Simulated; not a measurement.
# Photoemission of amorphous ZrO2

Wanted: XPS lines and valence band of amorphous ZrO2, from a random start taken through short hot and cool dynamics.

Main program and level: unnamed code; DFT, LDA, plane-wave PAW, scalar-relativistic; PAW set soft_1.

Report form: the programs' logs are mostly left out.

## (1) The starting structure

The cell holds 36 atoms: 12 Zr and 24 O. Cell: a = 7.787 Å, b = 7.787 Å, c = 7.787 Å, α = 90.0°, β = 90.0°, γ = 90.0°. How the cell was made: glass; density 5.2 g/cm³; hottest run set to 3500 K; random start, relaxed, three short dynamics runs, relaxed.

## (2) Relaxing the atoms

Random starting positions are first pushed apart, with loose settings.

File input.yaml:

```yaml
crystal:
  lattice:
    - [7.7870889383, 0.0, 0.0]
    - [0.0, 7.7870889383, 0.0]
    - [0.0, 0.0, 7.7870889383]
  atoms:
    - { symbol: Zr, position: [0.8050029237, 0.8079407897, 0.515325561] }
    - { symbol: Zr, position: [0.2858013801, 0.0539307024, 0.3833688808] }
    - { symbol: Zr, position: [0.4349475522, 0.9741861933, 0.8976776081] }
    - { symbol: Zr, position: [0.8954482394, 0.872195468, 0.0185172177] }
    - { symbol: Zr, position: [0.5070681389, 0.5063850014, 0.2361941284] }
    - { symbol: Zr, position: [0.194025476, 0.3904589138, 0.7979338861] }
    - { symbol: Zr, position: [0.7489706, 0.2788241898, 0.6015629756] }
    - { symbol: Zr, position: [0.9496148682, 0.5990221905, 0.9835003886] }
[... 24 atom lines left out ...]
    - { symbol: O, position: [0.5186185571, 0.7474962474, 0.1172322387] }
    - { symbol: O, position: [0.5179531757, 0.7984800559, 0.5740983435] }
    - { symbol: O, position: [0.436547379, 0.7465659379, 0.745223542] }
    - { symbol: O, position: [0.7795998563, 0.5104736427, 0.4214500503] }
kpoints:
  mp_grid: { grid: [1, 1, 1] }
scf:
  occupations: { method: fermi_dirac, width: 0.1 }
  n_extra_bands: 24
hamiltonian:
  xc: lda
  pseudopotentials: { kind: paw, paw: { folder: soft_1 }, xc_functional: pbe }
output:
  forces: true
basis:
  ecutwfc: 320
relax:
  f_tol: 0.2
  max_steps: 25
```

The run is started by

```bash
> dft run input.yaml --threads 8 --pin off --max-ram 23552MiB --backend cpu --events-out ev --progress --plain --runs-dir out
```

Elapsed: 27 s, on 8 threads of Intel Xeon 6975P-C (Granite Rapids), shared host; peak memory 0.52 GiB.

The run stopped without converging, so none of its numbers is a property of the system.

The program's message: “Error: geometry relaxation did not converge after 25 steps: max|allowed force component| = 8.08e-1 eV/Å (threshold 2.0e-1). Raise `relax.max_steps` over both its present limit and 25, loosen `relax.f_ …”

## (3) Dynamics at 3500 K

A short run with the thermostat set to 3500 K, starting from rest and too brief to equilibrate, lets the random network rearrange; the cutoff and mesh are cut down, since only a plausible structure is wanted. It starts from the last accepted geometry of the run before, which hadn't met its force target.

File input.yaml:

```yaml
crystal:
  lattice:
    - [7.7870889383, 0.0, 0.0]
    - [0.0, 7.7870889383, 0.0]
    - [0.0, 0.0, 7.7870889383]
  atoms:
    - { symbol: Zr, position: [0.73548961, 0.76799649, 0.62173966] }
    - { symbol: Zr, position: [0.42068416, -0.09680896, 0.39566172] }
    - { symbol: Zr, position: [0.41028284, 1.02278593, 0.95217841] }
    - { symbol: Zr, position: [0.88628768, 0.96424865, -0.05114158] }
    - { symbol: Zr, position: [0.42117883, 0.42178034, 0.23348712] }
    - { symbol: Zr, position: [0.17004249, 0.25797856, 0.63404477] }
    - { symbol: Zr, position: [0.70582782, 0.31724024, 0.81753131] }
    - { symbol: Zr, position: [1.13340159, 0.66565838, 0.87938549] }
[... 24 atom lines left out ...]
    - { symbol: O, position: [0.68980309, 0.79337594, -0.02085812] }
    - { symbol: O, position: [0.47798825, 0.75880114, 0.64343262] }
    - { symbol: O, position: [0.36819857, 0.79711893, 0.78715872] }
    - { symbol: O, position: [0.82906463, 0.6380889, 0.41589996] }
kpoints:
  mp_grid: { grid: [1, 1, 1] }
scf:
  occupations: { method: fermi_dirac, width: 0.1 }
  n_extra_bands: 24
hamiltonian:
  xc: lda
  pseudopotentials: { kind: paw, paw: { folder: soft_1 }, xc_functional: pbe }
output:
  forces: true
basis:
  ecutwfc: 320
md:
  timestep: 1.5
  n_steps: 495
  ensemble: nvt_langevin
  temperature: 3500
  seed: 1
```

Wall time 6.3 min (8 threads); peak memory 0.54 GiB.

The trajectory, sampled:

```
time (fs)  T (K)  potential (meV/atom)
      0.0      0                   0.0
     49.5   2389                  63.4
     99.0   3190                 160.6
    148.5   2996                 131.9
    198.0   3225                  46.9
    247.5   3582                 -38.7
    297.0   3758                  42.7
    346.5   2873                 117.6
    396.0   4152                  27.7
    445.5   4012                 -41.4
    495.0   3769                 -39.0
    544.5   3889                -141.5
    594.0   3017                 -78.7
    643.5   3134                 -22.4
    693.0   2428                 -59.8
    742.5   3614                 -78.3
```

Mean square displacement at the end: Zr 2.4 Å², O 4.5 Å².

Positions (Å) and forces (eV/Å) at 742.5 fs:

```xyz
36
Lattice="7.787 0.000 0.000 0.000 7.787 0.000 0.000 0.000 7.787" Properties=species:S:1:pos:R:3:forces:R:3 pbc="T T T"
Zr    4.243    5.593    6.274    0.796    2.148   -3.969
Zr    2.558    0.028    3.825    0.186    2.009    4.539
Zr    1.481    9.165    7.080    1.346   -3.025    0.891
Zr    6.313    8.346    0.761    3.587   -4.911    1.143
Zr    3.657    1.889    1.384   -0.118    1.788   -2.891
Zr    0.313    2.361    3.625    0.259   -2.515   -1.257
Zr    4.609    2.607    5.805   -1.454    0.561   -1.156
Zr    8.559    5.254    5.776   -0.511   -1.145   -0.863
Zr    6.154   -0.214    4.220    0.328   -1.906    0.292
Zr    6.596    3.653    0.737    0.688    1.346   -1.696
Zr    4.258    5.688    2.144    2.036   -0.518   -1.812
Zr    0.658    5.858    1.833   -1.622    2.042   -0.668
O     0.416    7.574    7.967   -1.401   -0.081   -0.935
O     5.694    7.013    6.095    0.644   -0.748    1.331
O     0.311    3.202    5.292    0.656    4.089    1.281
O     5.410    2.104    7.747    0.434   -0.668   -0.051
O     0.742    1.019    5.099    2.330   -2.682   -1.168
O     4.952    3.734    9.684   -0.022    0.627    0.570
O     3.459    4.272    4.597    2.358   -1.747    2.221
O     4.637    0.513    2.221    3.467   -1.799    0.823
O     2.764    0.233    0.678   -0.060    3.122   -3.772
O     8.343    3.975    2.459   -0.675    3.124   -0.326
O     0.337    4.816   -0.121   -0.071    0.559    1.818
O     0.178    2.120    8.985   -3.846    0.129   -2.794
O     3.553    1.046    5.717   -2.818   -0.840   -1.140
O    -1.851    1.527    4.838    0.878    3.452   -0.930
O     0.007    6.058    4.132   -0.711    0.157   -0.869
O     5.711    4.174    6.606   -0.230    0.678    0.524
O     7.265    0.249   10.392    1.198    0.495    0.172
O     2.525    6.574    2.388   -3.462   -2.437   -0.515
O     2.772    2.734   -0.205    0.154    1.618   -1.295
O     2.243    1.682    2.498   -4.333   -0.002    6.863
O     3.554    5.702    0.166   -0.367   -0.819    3.636
O     4.306    6.823    4.006    0.872   -1.927   -0.398
O     2.346    6.275    5.411   -0.469    1.110    0.528
O     6.121    6.175    1.162   -0.048   -1.284    1.873
```

From the last frames. Pair distribution g(r) against r; read off at these points:

```
r (Å)    O–O    O–Zr  Zr–Zr
 0.03      0       0      0
 0.31      0       0      0
 0.58      0       0      0
 0.78      0       0      0
 1.06      0       0      0
 1.33      0       0      0
 1.60      0       0      0
 1.81      0   0.881      0
 2.08      0    4.27      0
 2.35  0.996    1.04      0
 2.49   2.17    1.16      0
 2.62   1.32   0.696      0
 2.76   2.01  0.0943      0
 2.83   1.38   0.539      0
 3.03   1.87   0.208   1.46
 3.10   1.62   0.374   1.10
 3.37   1.22   0.610   1.77
 3.65  0.648   0.486   3.10
 3.85   1.32   0.872   1.36
 4.12   1.04    1.39   1.63
 4.39  0.855    1.30  0.149
 4.67  0.758    1.83   1.54
 4.87  0.988    1.04   1.25
 5.01   1.36    1.00  0.763
 5.14   1.15   0.995   1.01
 5.21   1.37    1.13   1.09
 5.42   1.17   0.628  0.457
```

Beyond half the shortest lattice vector, 3.9 Å, g(r) counts periodic images.

Numbers from this step:

```yaml
free_energy: -62295.3334 eV
energy_at_zero_smearing: -62295.3325 eV
smearing_term_ts: 0.001770 eV
fermi_energy: 10.50 eV
gap_by_band_count: 1.529 eV
symmetry_operations: 1
```

## (4) Dynamics at 1925 K

A short run with the thermostat set to 1925 K, starting from rest and too brief to equilibrate, lets it settle further; the cutoff and mesh are cut down, since only a plausible structure is wanted.

File input.yaml:

```yaml
crystal:
  lattice:
    - [7.7870889383, 0.0, 0.0]
    - [0.0, 7.7870889383, 0.0]
    - [0.0, 0.0, 7.7870889383]
  atoms:
    - { symbol: Zr, position: [0.5449134781, 0.7182073219, 0.8056564277] }
    - { symbol: Zr, position: [0.3284893885, 0.0035707795, 0.491231641] }
    - { symbol: Zr, position: [0.190133123, 1.1768871553, 0.9091735955] }
    - { symbol: Zr, position: [0.8107456594, 1.0717568715, 0.0977084822] }
    - { symbol: Zr, position: [0.469643728, 0.2425668693, 0.177742604] }
    - { symbol: Zr, position: [0.0401331465, 0.3031476223, 0.4655344837] }
    - { symbol: Zr, position: [0.5918789205, 0.3348491033, 0.745503919] }
    - { symbol: Zr, position: [1.0991781829, 0.6746540282, 0.7417871208] }
[... 24 atom lines left out ...]
    - { symbol: O, position: [0.4563654056, 0.7321831526, 0.0213708316] }
    - { symbol: O, position: [0.5529132081, 0.8761675806, 0.5144946259] }
    - { symbol: O, position: [0.3012153825, 0.8058166378, 0.6948886658] }
    - { symbol: O, position: [0.7860156323, 0.7929436266, 0.1492199868] }
kpoints:
  mp_grid: { grid: [1, 1, 1] }
scf:
  occupations: { method: fermi_dirac, width: 0.1 }
  n_extra_bands: 24
hamiltonian:
  xc: lda
  pseudopotentials: { kind: paw, paw: { folder: soft_1 }, xc_functional: pbe }
output:
  forces: true
basis:
  ecutwfc: 320
md:
  timestep: 1.5
  n_steps: 396
  ensemble: nvt_langevin
  temperature: 1925
  seed: 1
```

Elapsed: 4.4 min, on 8 threads; peak memory 0.54 GiB; 24 min of CPU time.

Rows from the run:

```
time (fs)  T (K)  potential (meV/atom)
      0.0      0                   0.0
     39.0   2133                -175.5
     79.5   2179                -136.7
    118.5   1955                -132.2
    159.0   1617                -173.3
    198.0   1684                -160.7
    237.0   1950                -139.3
    277.5   1720                -123.1
    316.5   1702                -142.3
    357.0   1851                -191.3
    396.0   1653                -112.9
    435.0   1853                -176.2
    475.5   2021                -136.8
    514.5   2034                -186.8
    555.0   1922                -205.8
    594.0   2006                -232.9
```

Mean square displacement at the end: Zr 0.53 Å², O 1.6 Å².

Positions (Å) and forces (eV/Å) at 594.0 fs:

```xyz
36
Lattice="7.787 0.000 0.000 0.000 7.787 0.000 0.000 0.000 7.787" Properties=species:S:1:pos:R:3:forces:R:3 pbc="T T T"
Zr    3.869    5.464    6.394   -2.838    3.392   -2.975
Zr    1.853   -0.248    4.300    0.053   -0.894   -0.710
Zr    0.773   10.442    6.721   -0.890    0.972    0.765
Zr    5.587    7.672    0.605    1.181   -1.379   -1.197
Zr    3.070    1.869    1.654   -0.215   -0.639   -1.884
Zr    0.389    2.660    3.733   -1.284   -2.019    1.387
Zr    4.371    2.353    5.752    0.297    1.899    0.309
Zr    7.597    5.747    6.299   -1.776    2.823   -1.139
Zr    5.569   -0.008    3.939    0.605   -2.224    0.903
Zr    5.828    3.303    0.656    2.447   -1.630    0.112
Zr    3.414    4.676    2.977    0.236    4.557    2.243
Zr    0.037    5.441    2.209   -1.478    3.592   -1.067
O    -0.296    6.575    8.358   -1.691    2.283   -0.348
O     5.775    7.043    5.993    0.019   -1.428    1.097
O     0.191    4.033    5.245   -0.321   -0.510   -1.419
O     4.567    1.611    7.710   -0.266    1.309   -0.411
O     1.037    1.289    5.377   -0.029    1.218   -1.592
O     3.963    3.633    9.239    1.498    0.306   -2.142
O     4.342    3.533    4.147   -0.146    1.056   -0.763
O     4.987    1.129    2.164    0.125   -0.942    0.335
O     1.989    1.793   -0.007    2.743   -0.656    2.785
O     6.958    3.726    2.620   -1.924   -1.658   -2.000
O    -0.129    4.464   -0.013   -0.488   -4.192    1.819
O    -0.785    1.721    7.611   -1.625    1.320    1.322
O     3.876    1.023    4.650   -2.404   -2.687   -1.156
O    -1.483    1.745    4.437    0.524    0.384    0.344
O    -0.198    6.995    4.103   -0.898   -0.767   -0.798
O     5.223    4.189    6.657    2.581   -1.456    1.666
O     9.456    1.176   10.570   -1.090    0.139    0.966
O     1.675    6.284    2.648    2.247   -0.800    0.182
O     2.654    3.887   -1.818    0.906   -0.920    1.394
O     1.730    3.676    2.638    0.259   -0.044   -0.570
O     3.911    6.692    0.114    0.305   -0.449    0.553
O     3.612    6.394    4.241    1.087   -0.935    1.103
O     1.516    6.410    5.910    1.847   -0.197    1.327
O     5.595    6.119    2.371    0.403    1.176   -0.439
```

From the last frames. Table of pair distribution g(r) by r; read off at these points:

```
r (Å)    O–O    O–Zr  Zr–Zr
 0.03      0       0      0
 0.24      0       0      0
 0.37      0       0      0
 0.58      0       0      0
 0.78      0       0      0
 0.99      0       0      0
 1.12      0       0      0
 1.33      0       0      0
 1.53      0       0      0
 1.74      0  0.0793      0
 1.87      0    2.18      0
 2.08      0    3.77      0
 2.28  0.230    2.71      0
 2.42  0.655    1.39      0
 2.62   1.95   0.383      0
 2.69   2.28   0.165      0
 2.83   2.45   0.269      0
 3.03  0.781  0.0781  0.417
 3.17   1.60   0.381   1.14
 3.37  0.673   0.484   1.85
 3.58   1.46   0.112   2.24
 3.71   1.34   0.469   3.40
 3.92   1.19   0.951   1.93
 4.12  0.747    1.52  0.563
 4.19   1.29    1.88  0.709
 4.33  0.921    1.62  0.869
 4.46  0.613    2.26  0.865
 4.67  0.659    1.88  0.527
 4.87  0.898   0.797  0.484
 5.08  0.855    1.12  0.186
 5.21  0.775   0.696   1.90
 5.42   1.53   0.489  0.816
```

Beyond half the shortest lattice vector, 3.9 Å, g(r) counts periodic images.

Numbers from this step:

```
free energy       : -62303.7166 eV
Fermi energy      : 10.20 eV
gap by band count : 3.081 eV
```

## (5) Dynamics at 300 K

A short run with the thermostat set to 300 K, starting from rest and too brief to equilibrate, lets it settle further; the cutoff and mesh are cut down, since only a plausible structure is wanted.

File input.yaml:

```yaml
crystal:
  lattice:
    - [7.7870889383, 0.0, 0.0]
    - [0.0, 7.7870889383, 0.0]
    - [0.0, 0.0, 7.7870889383]
  atoms:
    - { symbol: Zr, position: [0.4968554485, 0.7017113653, 0.8211258926] }
    - { symbol: Zr, position: [0.2379061974, -0.0318154049, 0.5521679717] }
    - { symbol: Zr, position: [0.0992717648, 1.3409247675, 0.8631070042] }
    - { symbol: Zr, position: [0.7174510602, 0.9852653784, 0.0776632087] }
    - { symbol: Zr, position: [0.3942601995, 0.2400109065, 0.2123732487] }
    - { symbol: Zr, position: [0.0499613759, 0.3415852909, 0.4794065374] }
    - { symbol: Zr, position: [0.5613396535, 0.3021484546, 0.7386979874] }
    - { symbol: Zr, position: [0.9755598937, 0.7379759236, 0.8089255081] }
[... 24 atom lines left out ...]
    - { symbol: O, position: [0.5022228943, 0.859311645, 0.0146849865] }
    - { symbol: O, position: [0.4638861647, 0.8210387799, 0.544657619] }
    - { symbol: O, position: [0.1947408362, 0.8231002252, 0.7589884311] }
    - { symbol: O, position: [0.7185556627, 0.7857595592, 0.3044931085] }
kpoints:
  mp_grid: { grid: [1, 1, 1] }
scf:
  occupations: { method: fermi_dirac, width: 0.1 }
  n_extra_bands: 24
hamiltonian:
  xc: lda
  pseudopotentials: { kind: paw, paw: { folder: soft_1 }, xc_functional: pbe }
output:
  forces: true
basis:
  ecutwfc: 320
md:
  timestep: 1.5
  n_steps: 264
  ensemble: nvt_langevin
  temperature: 300
  seed: 1
```

Elapsed: 2.6 min, on 8 threads; peak memory 0.56 GiB; 14 min of CPU time.

Rows from the run:

```
time (fs)  T (K)  potential (meV/atom)
      0.0      0                   0.0
     27.0    664                -106.5
     52.5    635                -132.1
     79.5    490                -140.5
    105.0    516                -157.5
    132.0    403                -151.1
    159.0    383                -170.4
    184.5    368                -169.5
    211.5    418                -180.6
    237.0    452                -187.0
    264.0    363                -182.8
    291.0    339                -192.3
    316.5    266                -190.8
    343.5    318                -196.7
    369.0    287                -192.3
    396.0    199                -180.7
```

Mean square displacement at the end: Zr 0.24 Å², O 0.23 Å².

Positions (Å) and forces (eV/Å) at 396.0 fs:

```xyz
36
Lattice="7.787 0.000 0.000 0.000 7.787 0.000 0.000 0.000 7.787" Properties=species:S:1:pos:R:3:forces:R:3 pbc="T T T"
Zr    3.428    5.499    6.090    0.346   -1.280    0.677
Zr    1.362   -0.369    4.444    0.631   -0.074   -0.820
Zr    1.111   10.288    7.206   -0.475    0.013   -1.375
Zr    5.304    7.549    0.181   -0.384    0.509    1.140
Zr    3.118    2.038    2.274   -0.963   -0.872   -1.167
Zr    0.227    2.571    3.823    0.623    0.740   -0.203
Zr    4.596    2.620    5.314   -0.576    0.968    2.287
Zr    7.207    5.446    6.167   -0.362   -0.673    1.041
Zr    5.354   -0.144    3.972   -0.233   -1.387   -0.823
Zr    5.922    2.955    0.640    0.786   -0.116   -1.421
Zr    3.448    5.201    2.609   -0.934    0.105    0.175
Zr   -0.201    5.572    1.892   -0.559   -0.727   -0.521
O    -0.681    6.567    7.982   -0.843    0.107   -0.847
O     5.222    6.740    5.934    1.058    0.611   -0.311
O     0.181    3.760    5.395   -0.536   -0.139    0.073
O     4.825    1.660    7.110    0.461   -0.768   -0.579
O     1.047    1.272    5.526   -0.147   -0.054   -0.056
O     4.283    3.700    9.362   -1.422   -0.470    0.689
O     4.304    4.324    4.272    0.271    0.886   -0.064
O     4.980    1.061    1.872   -0.640    0.269   -0.063
O     2.346    1.528    0.488    0.893    0.538    1.783
O     7.018    3.645    2.332   -0.318    0.304    1.256
O     0.153    4.242    0.168   -0.133   -0.077   -0.043
O    -0.519    1.545    8.092    0.016    0.579   -0.530
O     3.714    1.245    4.159    0.061    0.953   -0.014
O    -1.512    1.576    4.363   -0.425    0.264    0.331
O    -0.490    6.500    4.329   -0.211    0.662   -0.356
O     5.480    4.189    6.730    0.908   -0.179   -0.048
O     8.956    1.057   10.725    0.761   -0.048    0.120
O     1.552    6.111    2.549    0.373    0.167   -0.116
O     2.867    3.541   -1.501    0.094    0.007   -0.073
O     1.997    3.638    3.063    0.954   -0.642   -0.713
O     3.694    6.238    0.198    0.856    0.275    0.462
O     3.328    6.699    4.218    0.522   -0.800   -0.098
O     1.448    6.043    6.052    0.402    0.553   -0.503
O     5.655    6.425    2.266   -0.854   -0.205    0.709
```

From the last frames. Pair distribution g(r) against r; read off at these points:

```
r (Å)    O–O   O–Zr  Zr–Zr
 0.03      0      0      0
 0.24      0      0      0
 0.37      0      0      0
 0.58      0      0      0
 0.78      0      0      0
 0.99      0      0      0
 1.12      0      0      0
 1.33      0      0      0
 1.53      0      0      0
 1.74      0      0      0
 1.87      0  0.273      0
 2.08      0   7.92      0
 2.28      0   2.02      0
 2.42  0.450  0.900      0
 2.62   3.10  0.417      0
 2.83   1.92  0.180      0
 2.96   2.26      0      0
 3.03   1.38      0      0
 3.17   1.45  0.119   2.19
 3.37   1.16  0.126   3.87
 3.51  0.952  0.311   3.58
 3.58  0.767  0.337   2.84
 3.71  0.521  0.833   2.22
 3.92  0.967   1.03   1.87
 3.99   1.28   1.43   2.41
 4.12   1.30  0.577  0.451
 4.33   1.07   1.51   1.23
 4.46  0.433   1.41  0.769
 4.67  0.824   1.52   1.01
 4.87  0.444   1.18  0.968
 5.08  0.780  0.567  0.892
 5.21   1.07  0.802   1.34
 5.42   1.64  0.791   1.21
```

Beyond half the shortest lattice vector, 3.9 Å, g(r) counts periodic images.

This step gave:

```
free energy       : -62310.2214 eV
Fermi energy      : 10.21 eV
gap by band count : 3.278 eV
```

(Continued in part 2 of 3.)

[Logs are printed without paths, hosts, clocks, repeated set-up lines and the standing remarks that a program may print on its own settings, such as how far it seeks lower states.]

[Hosts, paths, dates, database ids (printed as entryN), source tags and the programs' standing remarks are cut or masked in the printed files.]

[Maps of the electrostatic potential energy from the program leave out the sawtooth potential of an applied field or a dipole correction, so their vacuum need not be flat; work functions include it.]
